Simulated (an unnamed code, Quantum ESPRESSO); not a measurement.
# Thickness dependence of honeycomb GeS, part 4 of 7

Aim: screening, gap and ionisation potential of honeycomb GeS against the number of layers.

Quantum ESPRESSO 7.5; plane-wave DFT, RPBE, GBRV ultrasoft pseudopotentials made under PBE; geometry by the unnamed code with PAW datasets.

So far. Step 6 (Potential by pp.x, 1 layer): The slope in the vacuum is 0.100 eV/Å for an applied 0.10 V/Å, as it should be. Step 7 (Band structure, 1 layer: no field): Along this path the valence top lies between K and Γ and the conduction bottom between Γ and M.

### Step 9. Relaxation with the unnamed code, 2 layers

Level of this step: plane-wave DFT, PBE-D3(BJ), unnamed-code PAW (unnamed code).

System of this step: honeycomb GeS, 2 layers, AA' stacking. The cell holds 4 atoms: 2 S and 2 Ge. Its edges and angles: a = 3.490 Å, b = 3.490 Å, c = 23.020 Å, α = 90.0°, β = 90.0°, γ = 120.0°. It derives from GeS. Vacuum lies along c.

Input file input.yaml:

```yaml
crystal:
  lattice:
    - [3.49, 0.0, 0.0]
    - [-1.745, 3.0224286592, 0.0]
    - [0.0, 0.0, 23.02]
  atoms:
    - { symbol: S, position: [0.6666666667, 0.3333333333, 0.3692441355] }
    - { symbol: Ge, position: [0.3333333333, 0.6666666667, 0.4283231972] }
    - { symbol: S, position: [0.3333333333, 0.6666666667, 0.5716768028] }
    - { symbol: Ge, position: [0.6666666667, 0.3333333333, 0.6307558645] }
kpoints:
  mp_grid: { grid: [12, 12, 1] }
hamiltonian:
  xc: pbe
  dispersion: d3bj
scf:
  occupations: { method: fermi_dirac, width: 0.05 }
  convergence: { dr2_threshold: 1.0e-08 }
efield:
  axis: 3
  dipole_correction: true
  ramp_position: 0.97
  ramp_width: 0.04
relax:
  f_tol: 0.01
  cell: { fix: [c, alpha, beta] }
output:
  write_potential: true
  write_density: true
  volumetric_format: npy
```

Launch:

```sh
> dft run input.yaml --threads 4 --pin off --max-ram 8192MiB --backend cpu --events-out ev --progress --plain --runs-dir out
```

Numbers of over 12 decimals in the logs are rounded to 6 here.

The program printed:

```text
[...]
Crystal: 4 atoms, lattice volume = 242.821 Å³
Basis set: ecut = 420 eV, 4715 PW (Γ), exchange–correlation on 48×48×320 points (8 copies of the dense FFT grid, shifted against one another)
Bands: 24, of which v1, the nominal top of the filled ones, is band 20 counted from 1 (19 counted from 0)
Symmetry: 6 space group operations
[...]
k-points: 19 of 144 (time reversal used)
[...]
SCF iter   1: F=—  HF=-10395.723132 eV  |F-HF|=—  |Δ(HF+E_count)|=         —  Δρ=1.82e-3  dr2=2.93e-2  ethr=1.77e-3  p=0.126 e·Å  D=9.40e-2 V/Å  ΔV_dip=-2.16 eV  dr2_dipole=1.04e-2  V_vac-E_F(+/−)=3.69/5.85 eV  ⟨swp⟩=7.6  Hψ=2314  notcnv=0
[...]
SCF iter   9: F=-10395.719527 eV  HF=-10395.719527 eV  |F-HF|=1.11e-8  |Δ(HF+E_count)|=   9.42e-8  Δρ=9.69e-7  dr2=5.38e-9  ethr=2.50e-11  p=0.089 e·Å  D=6.61e-2 V/Å  ΔV_dip=-1.52 eV  dr2_dipole=1.06e-9  V_vac-E_F(+/−)=4.00/5.52 eV  ⟨swp⟩=9.5  Hψ=3079  notcnv=0
SCF 1 converged in 9 iterations: F = -10395.719527 eV  dr2 = 5.38e-9
[...]
relax step   1: F+E_penalty+E_count = -10395.71952708 eV  Δ(F+E_penalty+E_count) = +0.000e0 eV  max|allowed force component| = 2.792e-1 eV/Å  Δτ_max = 0.0000 Å  P = +0.164 GPa  Ω = 242.821 Å³  fix = [c, alpha, beta]  reactions: c +0.721 GPa  (9 SCF iters, accepted)
Crystal: 4 atoms, lattice volume = 243.040 Å³
Basis set: ecut = 420 eV, 4727 PW (Γ), exchange–correlation on 48×48×320 points (8 copies of the dense FFT grid, shifted against one another)
[...]
SCF iter   9: F=-10395.772979 eV  HF=-10395.772979 eV  |F-HF|=7.03e-9  |Δ(HF+E_count)|=   1.18e-7  Δρ=2.25e-6  dr2=9.94e-9  ethr=2.50e-11  p=0.085 e·Å  D=6.29e-2 V/Å  ΔV_dip=-1.45 eV  dr2_dipole=1.11e-10  V_vac-E_F(+/−)=4.10/5.55 eV  ⟨swp⟩=7.2  Hψ=3258  notcnv=0
SCF 2 converged in 9 iterations: F = -10395.772979 eV  dr2 = 9.94e-9
relax step   2: F+E_penalty+E_count = -10395.77297918 eV  Δ(F+E_penalty+E_count) = -5.345e-2 eV  max|allowed force component| = 1.264e-1 eV/Å  Δτ_max = 0.1949 Å  P = -0.039 GPa  Ω = 243.040 Å³  energy of the carried Pulay correction = -9.024e-6 eV  fix = [c, alpha, beta]  reactions: c +0.267 GPa  (9 SCF iters, accepted)
Crystal: 4 atoms, lattice volume = 240.441 Å³
Basis set: ecut = 420 eV, 4667 PW (Γ), exchange–correlation on 48×48×320 points (8 copies of the dense FFT grid, shifted against one another)
[...]
SCF iter   8: F=-10395.777931 eV  HF=-10395.777931 eV  |F-HF|=2.16e-9  |Δ(HF+E_count)|=   3.89e-9  Δρ=1.58e-6  dr2=3.17e-9  ethr=2.50e-11  p=0.084 e·Å  D=6.31e-2 V/Å  ΔV_dip=-1.45 eV  dr2_dipole=2.86e-11  V_vac-E_F(+/−)=4.13/5.58 eV  ⟨swp⟩=9.1  Hψ=3054  notcnv=0
SCF 3 converged in 8 iterations: F = -10395.777931 eV  dr2 = 3.17e-9
relax step   3: F+E_penalty+E_count = -10395.77793080 eV  Δ(F+E_penalty+E_count) = -4.952e-3 eV  max|allowed force component| = 4.394e-2 eV/Å  Δτ_max = 0.0472 Å  P = -0.024 GPa  Ω = 240.441 Å³  energy of the carried Pulay correction = +9.856e-5 eV  fix = [c, alpha, beta]  reactions: c -0.003 GPa  (8 SCF iters, accepted)
[...]
relax step   4: F+E_penalty+E_count = -10395.77846318 eV  Δ(F+E_penalty+E_count) = -5.324e-4 eV  max|allowed force component| = 1.939e-2 eV/Å  Δτ_max = 0.0174 Å  P = +0.005 GPa  Ω = 240.150 Å³  energy of the carried Pulay correction = +1.107e-4 eV  fix = [c, alpha, beta]  reactions: c +0.001 GPa  (8 SCF iters, accepted)
[...]
relax step   5: F+E_penalty+E_count = -10395.77862594 eV  Δ(F+E_penalty+E_count) = -1.628e-4 eV  max|allowed force component| = 6.715e-3 eV/Å  Δτ_max = 0.0149 Å  P = +0.007 GPa  Ω = 240.260 Å³  energy of the carried Pulay correction = +1.061e-4 eV  fix = [c, alpha, beta]  reactions: c +0.011 GPa  (7 SCF iters, accepted)
[...]
SCF iter   1: F=—  HF=-10395.778609 eV  |F-HF|=—  |Δ(HF+E_count)|=         —  Δρ=3.91e-6  dr2=1.42e-8  ethr=1.83e-7  p=0.083 e·Å  D=6.22e-2 V/Å  ΔV_dip=-1.43 eV  dr2_dipole=1.37e-10  V_vac-E_F(+/−)=4.15/5.58 eV  ⟨swp⟩=4.8  Hψ=3933  notcnv=0
[...]
eigensolver tolerance schedule: the retry pair's looser diagonalisation over-reported the residual by 5125.70 of it (diagonalisation noise at 0.43 of the residual, at the tolerance the schedule requests for it); recorded, not acted on — ethr = c·dr2/N_el stays at c = 1.0e-1
[...]
SCF iter   2: F=—  HF=-10395.778532 eV  |F-HF|=—  |Δ(HF+E_count)|=   7.66e-5  Δρ=2.53e-6  dr2=1.23e-8  ethr=3.56e-11  p=0.083 e·Å  D=6.22e-2 V/Å  ΔV_dip=-1.43 eV  dr2_dipole=2.06e-9  V_vac-E_F(+/−)=4.15/5.58 eV  ⟨swp⟩=2.8  Hψ=894  notcnv=0
[...]
SCF iter   4: F=-10395.778532 eV  HF=-10395.778532 eV  |F-HF|=6.75e-10  |Δ(HF+E_count)|=   1.34e-8  Δρ=7.48e-7  dr2=1.28e-9  ethr=2.50e-11  p=0.083 e·Å  D=6.22e-2 V/Å  ΔV_dip=-1.43 eV  dr2_dipole=3.81e-10  V_vac-E_F(+/−)=4.15/5.58 eV  ⟨swp⟩=8.3  Hψ=3132  notcnv=0
SCF 6 converged in 4 iterations: F = -10395.778532 eV  dr2 = 1.28e-9
relax step   6: F+E_penalty+E_count = -10395.77853195 eV  Δ(F+E_penalty+E_count) = +9.398e-5 eV  max|allowed force component| = 6.742e-3 eV/Å  Δτ_max = 0.0000 Å  P = +0.007 GPa  Ω = 240.260 Å³  fix = [c, alpha, beta]  reactions: c +0.011 GPa  stress off target by 4.91e-3 GPa on what of the cell is left free  SCF on the basis re-selected at this cell (its energy is not comparable with the rows above)  (4 SCF iters)
basis re-selected at this cell: Δ(F+E_penalty+E_count) = +9.398e-5 eV, ΔP = -0.000 GPa vs the last step (what re-selecting the basis moved, of the pressure what is left beyond the Pulay correction that the steps carried, after the strain that the cell walked since its last selection, with what the two solves' SCF thresholds leave and, on support functions, any second-order correction that the steps lacked; it is no m [...]
SCF converged after 4 iterations
Free energy (F): -10395.778532 eV
[...]
Internal energy: -10395.778532 eV  (E = F + TS)
E sigma→0 (E₀):  -10395.778532 eV
Entropy (-TS):   -0.000000 eV (-0.000 meV/atom)
Fermi energy:    -0.450409 eV
Dipole field:    D = 0.062239 V/Å  (p = 0.082638 e·Å, saw-weighted, corrected)
Work function:   Φ+ = 4.1476 eV   Φ− = 5.5804 eV
[...]
--- Forces (eV/Å), atoms counted from 1 ---
  atom   1  S     -0.00000000    -0.00000000    -0.00674534
  atom   2  Ge     0.00000000     0.00000000     0.00514916
  atom   3  S      0.00000000     0.00000000    -0.00392455
  atom   4  Ge     0.00000000    -0.00000000     0.00550599
  max |Σ_I F_I| component: 1.47e-5 eV/Å
--- Stress (GPa, compression-positive) ---
        0.004914       0.000000       0.000000
       -0.000000       0.004914      -0.000000
        0.000000      -0.000000       0.011382
  P = ⅓ Tr σ = 0.0071 GPa (0.071 kbar)
--- Band table (eV; the first three rows and the last of 19) ---
  k-point 0: bands = [... 16 lower, -2.4815, -1.7578, -1.7578, -1.5136, 1.0002, 1.8900, 3.1338, 3.1338]
  k-point 1: bands = [... 16 lower, -2.5358, -2.3664, -1.8844, -1.4203, 1.3528, 2.2033, 2.9333, 3.2549]
  k-point 2: bands = [... 16 lower, -2.9185, -2.4159, -2.1955, -1.3325, 1.3338, 2.1023, 2.9178, 3.4902]
  k-point 18: bands = [... 16 lower, -4.3902, -3.6221, -2.8448, -2.1100, 0.4639, 1.2484, 2.6844, 3.2394]
--- Relaxed structure (5 steps of the walk, 5 accepted, 1 SCFs on fresh bases) ---
[...]
cell:  # Å, volume = 240.2605 Å³
    - [3.471548, -6.828514527760008e-19, 0]
    - [-1.735774, 3.006449, 0]
    - [0, 0, 23.02]
  atoms:
    - { symbol: S, position: [0.666667, 0.333333, 0.358047] }
    - { symbol: Ge, position: [0.333333, 0.666667, 0.417265] }
    - { symbol: S, position: [0.333333, 0.666667, 0.582732] }
    - { symbol: Ge, position: [0.666667, 0.333333, 0.641956] }
```

It took 15 s on 4 threads of Arm Neoverse V1, shared host; peak memory 0.53 GiB; 57 s of CPU time.

Step by step:

```tsv
step	energy less that of the first step (eV)	largest force component (eV/Å)	pressure (GPa)	volume (Å³)
1	0.0000	0.2792	0.16	242.82
2	-0.0535	0.1264	-0.04	243.04
3	-0.0584	0.0439	-0.02	240.44
4	-0.0589	0.0194	0.01	240.15
5	-0.0591	0.0067	0.01	240.26
6*	-0.0590	0.0067	0.01	240.26
```

Relaxation steps marked * repeat the geometry before them on a plane-wave basis chosen anew for their cell, so energy and pressure can jump there.

Forces are held to the 6 operations that the run works with; a distortion that breaks them can't arise in this run.

```tsv
cell as run	before	after	change
a (Å)	3.490	3.472	-0.5 %
b (Å)	3.490	3.472	-0.5 %
```

The atoms that moved most (Å, along periodic axes as changes of fractional coordinates times the final cell, across vacuum about the mean position):

```tsv
atom	dx	dy	dz	length
Ge4	0.000	0.000	0.258	0.258
S1	0.000	0.000	-0.258	0.258
Ge2	0.000	0.000	-0.255	0.255
S3	0.000	0.000	0.254	0.254
```

The relaxed structure:

```xyz
4
Lattice="3.4715 0.0000 0.0000 -1.7358 3.0064 0.0000 0.0000 0.0000 23.0200" Properties=species:S:1:pos:R:3
S     1.7358    1.0021    8.2422
Ge    0.0000    2.0043    9.6054
S     0.0000    2.0043   13.4145
Ge    1.7358    1.0021   14.7778
```

This step gave:

- free energy: -10395.7785 eV
- Fermi energy: -0.4504 eV
- gap by band count: 1.652 eV
- dipole along the normal: 0.08264 e·Å
- vacuum level at the upper face over a Fermi level inside the gap: 4.148 eV
- vacuum level at the lower face over a Fermi level inside the gap: 5.580 eV

### Step 10. Ground state, 2 layers: no field

Level of this step: plane-wave DFT, RPBE, GBRV ultrasoft pseudopotentials made under PBE (Quantum ESPRESSO 7.5). input_dft overrides the functional of the files.

Input file n2.f0.in:

```
&control
  prefix = 'n2.f0'
  outdir = './out'
  pseudo_dir = './pseudo'
  calculation = 'scf'
  tprnfor = .true.
  tefield = .true.
  dipfield = .true.
/
&system
  ibrav = 0
  nat = 4
  ntyp = 2
  ecutwfc = 40
  ecutrho = 200
  input_dft = 'rpbe'
  occupations = 'smearing'
  smearing = 'fd'
  degauss = 0.004
  edir = 3
  emaxpos = 0.97
  eopreg = 0.04
  eamp = 0.0
  nbnd = 24
/
&electrons
  conv_thr = 1e-09
  mixing_beta = 0.4
  electron_maxstep = 120
  mixing_mode = 'plain'
/
ATOMIC_SPECIES
  S   32.0600  s_pbe_v1.4.uspp.F.UPF
  Ge  72.6300  ge_pbe_v1.4.uspp.F.UPF
CELL_PARAMETERS angstrom
  3.47154826270593 -0.00000000000000 -0.00000000000000
  -1.73577413135297 3.00644898596707 -0.00000000000000
  -0.00000000000000 -0.00000000000000 23.02000000000000
ATOMIC_POSITIONS crystal
  S   0.666666666667 0.333333333333 0.358047177540
  Ge  0.333333333333 0.666666666667 0.417264648873
  S   0.333333333333 0.666666666667 0.582731842002
  Ge  0.666666666667 0.333333333333 0.641956331586
K_POINTS automatic
  12 12 1 0 0 0
```

Launch:

```sh
> OMP_NUM_THREADS=1 mpirun -n 4 pw.x -nk 4 -in n2.f0.in > n2.f0.out
```

The program printed:

```text
[banner, memory and clock lines left out]
Program PWSCF v.7.5 starts
[...]
number of electrons       =        40.00
     number of Kohn-Sham states=           24
     kinetic-energy cutoff     =      40.0000  Ry
     charge density cutoff     =     200.0000  Ry
[...]
number of k points=    74  Fermi-Dirac smearing, width (Ry)=  0.0040
[...]
Dense  grid:    77553 G-vectors     FFT dimensions: (  30,  30, 200)
[...]
negative rho (up, down):  2.130E-04 0.000E+00
[...]
Starting wfcs are   26 randomized atomic wfcs
[...]
negative rho (up, down):  9.728E-05 0.000E+00
[...]
estimated scf accuracy    <       0.20064383 Ry
[...]
negative rho (up, down):  1.047E-04 0.000E+00
[...]
estimated scf accuracy    <       5.37922245 Ry
[...]
negative rho (up, down):  6.995E-05 0.000E+00
[...]
estimated scf accuracy    <       0.02694729 Ry
[...]
negative rho (up, down):  1.602E-05 0.000E+00
[...]
estimated scf accuracy    <       0.02160750 Ry
[...]
negative rho (up, down):  2.744E-05 0.000E+00
[...]
estimated scf accuracy    <       0.01054299 Ry
[...]
negative rho (up, down):  3.756E-05 0.000E+00
[...]
estimated scf accuracy    <       0.00665813 Ry
[...]
negative rho (up, down):  4.004E-05 0.000E+00
[...]
estimated scf accuracy    <       0.00344450 Ry
[...]
negative rho (up, down):  4.258E-05 0.000E+00
[...]
estimated scf accuracy    <       0.00200741 Ry
[...]
negative rho (up, down):  4.389E-05 0.000E+00
[...]
estimated scf accuracy    <       0.00026819 Ry
[...]
negative rho (up, down):  4.496E-05 0.000E+00
[...]
estimated scf accuracy    <       0.00006706 Ry
[...]
negative rho (up, down):  4.549E-05 0.000E+00
[...]
estimated scf accuracy    <       0.00000107 Ry
[...]
negative rho (up, down):  4.584E-05 0.000E+00
[...]
estimated scf accuracy    <       0.00000014 Ry
[...]
negative rho (up, down):  4.605E-05 0.000E+00
[...]
estimated scf accuracy    <          5.2E-09 Ry
[...]
negative rho (up, down):  4.618E-05 0.000E+00
[...]
estimated scf accuracy    <          3.6E-09 Ry
[...]
negative rho (up, down):  4.626E-05 0.000E+00
[...]
Total length         41.7614 bohr
[...]
estimated scf accuracy    <          1.1E-09 Ry
[...]
negative rho (up, down):  4.637E-05 0.000E+00
[...]
Computed dipole along edir(3) :
        Dipole                0.1584 Ry au,          0.4025 Debye
        Dipole field          0.0012 Ry au,
        Potential amp.       -0.1025 Ry
        Total length         41.7614 bohr
[...]
the Fermi energy is    -0.3511 ev
!    total energy              =    -475.85915559 Ry
     estimated scf accuracy    <          4.5E-11 Ry
     smearing contrib. (-TS)   =      -0.00000001 Ry
     internal energy E=F+TS    =    -475.85915559 Ry
[...]
one-electron contribution =   -1722.12897577 Ry
     hartree contribution      =     880.86634072 Ry
     xc contribution           =    -133.65296429 Ry
     ewald contribution        =     499.05624936 Ry
     electric field correction =       0.00019440 Ry
     convergence has been achieved in  16 iterations
     negative rho (up, down):  4.637E-05 0.000E+00
[...]
Total force =     0.007354     Total SCF correction =     0.000028
[...]
```

Read from the output:

```
free energy                          : -6474.3936 eV
Fermi energy                         : -0.3511 eV
dipole along the normal              : 0.08380 e·Å
valence top, on the run's zero       : -1.225 eV
conduction bottom, on the run's zero : 0.4786 eV
gap by band count                    : 1.703 eV
```

### Step 11. Electrostatic potential, 2 layers

Input file n2.f0.pot.in:

```
&inputpp
  prefix = 'n2.f0'
  outdir = './out'
  filplot = 'n2.f0.pot.dat'
  plot_num = 11
/
```

Launch:

```sh
> OMP_NUM_THREADS=1 mpirun -n 4 pp.x -in n2.f0.pot.in > n2.f0.pot.out
```

Numbers from this step:

- slope of the potential above: 1.18e-4 eV/Å
- upper vacuum line continued to the top atoms, over the valence top: 4.899 eV
- slope of the potential below: -2.65e-5 eV/Å
- lower vacuum line continued to the bottom atoms, over the valence top: 6.352 eV
- vacuum level at the upper face over the valence top of the mesh: 4.899 eV
- vacuum level at the lower face over the valence top of the mesh: 6.352 eV

### Step 12. Ground state, 2 layers: field 0.1 V/Å

n2.f1.in, as its differences from the input of step 10:

```diff
@@ -1,3 +1,3 @@
 &control
-  prefix = 'n2.f0'
+  prefix = 'n2.f1'
   outdir = './out'
@@ -22,3 +22,3 @@
   eopreg = 0.04
-  eamp = 0.0
+  eamp = 0.00194469
   nbnd = 24
@@ -30,2 +30,3 @@
   mixing_mode = 'plain'
+  startingpot = 'file'
 /
```

Launch:

```sh
> cp -r out/n2.f0.save out/n2.f1.save
> OMP_NUM_THREADS=1 mpirun -n 4 pw.x -nk 4 -in n2.f1.in > n2.f1.out
```

The program printed:

```text
[banner, memory and clock lines left out]
Program PWSCF v.7.5 starts
[...]
number of electrons       =        40.00
     number of Kohn-Sham states=           24
     kinetic-energy cutoff     =      40.0000  Ry
     charge density cutoff     =     200.0000  Ry
[...]
number of k points=    74  Fermi-Dirac smearing, width (Ry)=  0.0040
[...]
Dense  grid:    77553 G-vectors     FFT dimensions: (  30,  30, 200)
[...]
The initial density is read from file :
[...]
negative rho (up, down):  4.637E-05 0.000E+00
[...]
Starting wfcs are   26 randomized atomic wfcs
[...]
negative rho (up, down):  4.647E-05 0.000E+00
[...]
estimated scf accuracy    <       0.00611603 Ry
[...]
negative rho (up, down):  4.633E-05 0.000E+00
[...]
estimated scf accuracy    <       0.02202078 Ry
[...]
negative rho (up, down):  4.649E-05 0.000E+00
[...]
estimated scf accuracy    <       0.00002393 Ry
[...]
negative rho (up, down):  4.657E-05 0.000E+00
[...]
estimated scf accuracy    <       0.00002124 Ry
[...]
negative rho (up, down):  4.660E-05 0.000E+00
[...]
estimated scf accuracy    <       0.00000574 Ry
[...]
negative rho (up, down):  4.664E-05 0.000E+00
[...]
estimated scf accuracy    <       0.00000048 Ry
[...]
negative rho (up, down):  4.666E-05 0.000E+00
[...]
estimated scf accuracy    <       0.00000003 Ry
[...]
negative rho (up, down):  4.667E-05 0.000E+00
[...]
estimated scf accuracy    <          5.0E-09 Ry
[...]
negative rho (up, down):  4.667E-05 0.000E+00
[...]
Computed dipole along edir(3) :
        Dipole                0.2417 Ry au,          0.6145 Debye
        Dipole field          0.0019 Ry au,
        E field amplitude [Ha a.u.]:  1.9447E-03
        Potential amp.        0.0059 Ry
        Total length         41.7614 bohr
[...]
the Fermi energy is    -0.3158 ev
!    total energy              =    -475.85993390 Ry
     estimated scf accuracy    <          6.4E-10 Ry
     smearing contrib. (-TS)   =      -0.00000000 Ry
     internal energy E=F+TS    =    -475.85993390 Ry
[...]
one-electron contribution =   -1722.11089622 Ry
     hartree contribution      =     880.84992911 Ry
     xc contribution           =    -133.65472885 Ry
     ewald contribution        =     499.05624936 Ry
     electric field correction =      -0.00048729 Ry
     convergence has been achieved in   9 iterations
     negative rho (up, down):  4.667E-05 0.000E+00
[...]
Total force =     0.008114     Total SCF correction =     0.000144
[...]
```

This step gave:

- free energy: -6474.4042 eV
- Fermi energy: -0.3158 eV
- dipole along the normal: 0.1279 e·Å
- valence top, on the run's zero: -1.242 eV
- conduction bottom, on the run's zero: 0.5680 eV
- gap by band count: 1.810 eV

### Step 13. Potential by pp.x, 2 layers

Input file n2.f1.pot.in:

```
&inputpp
  prefix = 'n2.f1'
  outdir = './out'
  filplot = 'n2.f1.pot.dat'
  plot_num = 11
/
```

Launch:

```sh
> OMP_NUM_THREADS=1 mpirun -n 4 pp.x -in n2.f1.pot.in > n2.f1.pot.out
```

Numbers from this step:

| Item | Value |
| --- | --- |
| slope of the potential above | 0.1001 eV/Å |
| upper vacuum line continued to the top atoms, over the valence top | 4.870 eV |
| slope of the potential below | 0.09997 eV/Å |
| lower vacuum line continued to the bottom atoms, over the valence top | 6.434 eV |

The slope in the vacuum is 0.100 eV/Å for an applied 0.10 V/Å, as it should be.

[end of part 4 of 7]

[Logs are printed without paths, hosts, clocks, repeated set-up lines and the standing remarks that a program may print on its own settings, such as how far it seeks lower states.]

[Hosts, paths, dates, database ids (printed as entryN), source tags and the programs' standing remarks are cut or masked in the printed files.]

[Maps of the electrostatic potential energy from the unnamed code leave out the sawtooth potential of an applied field or a dipole correction, so their vacuum need not be flat; planar profiles and work functions include it.]
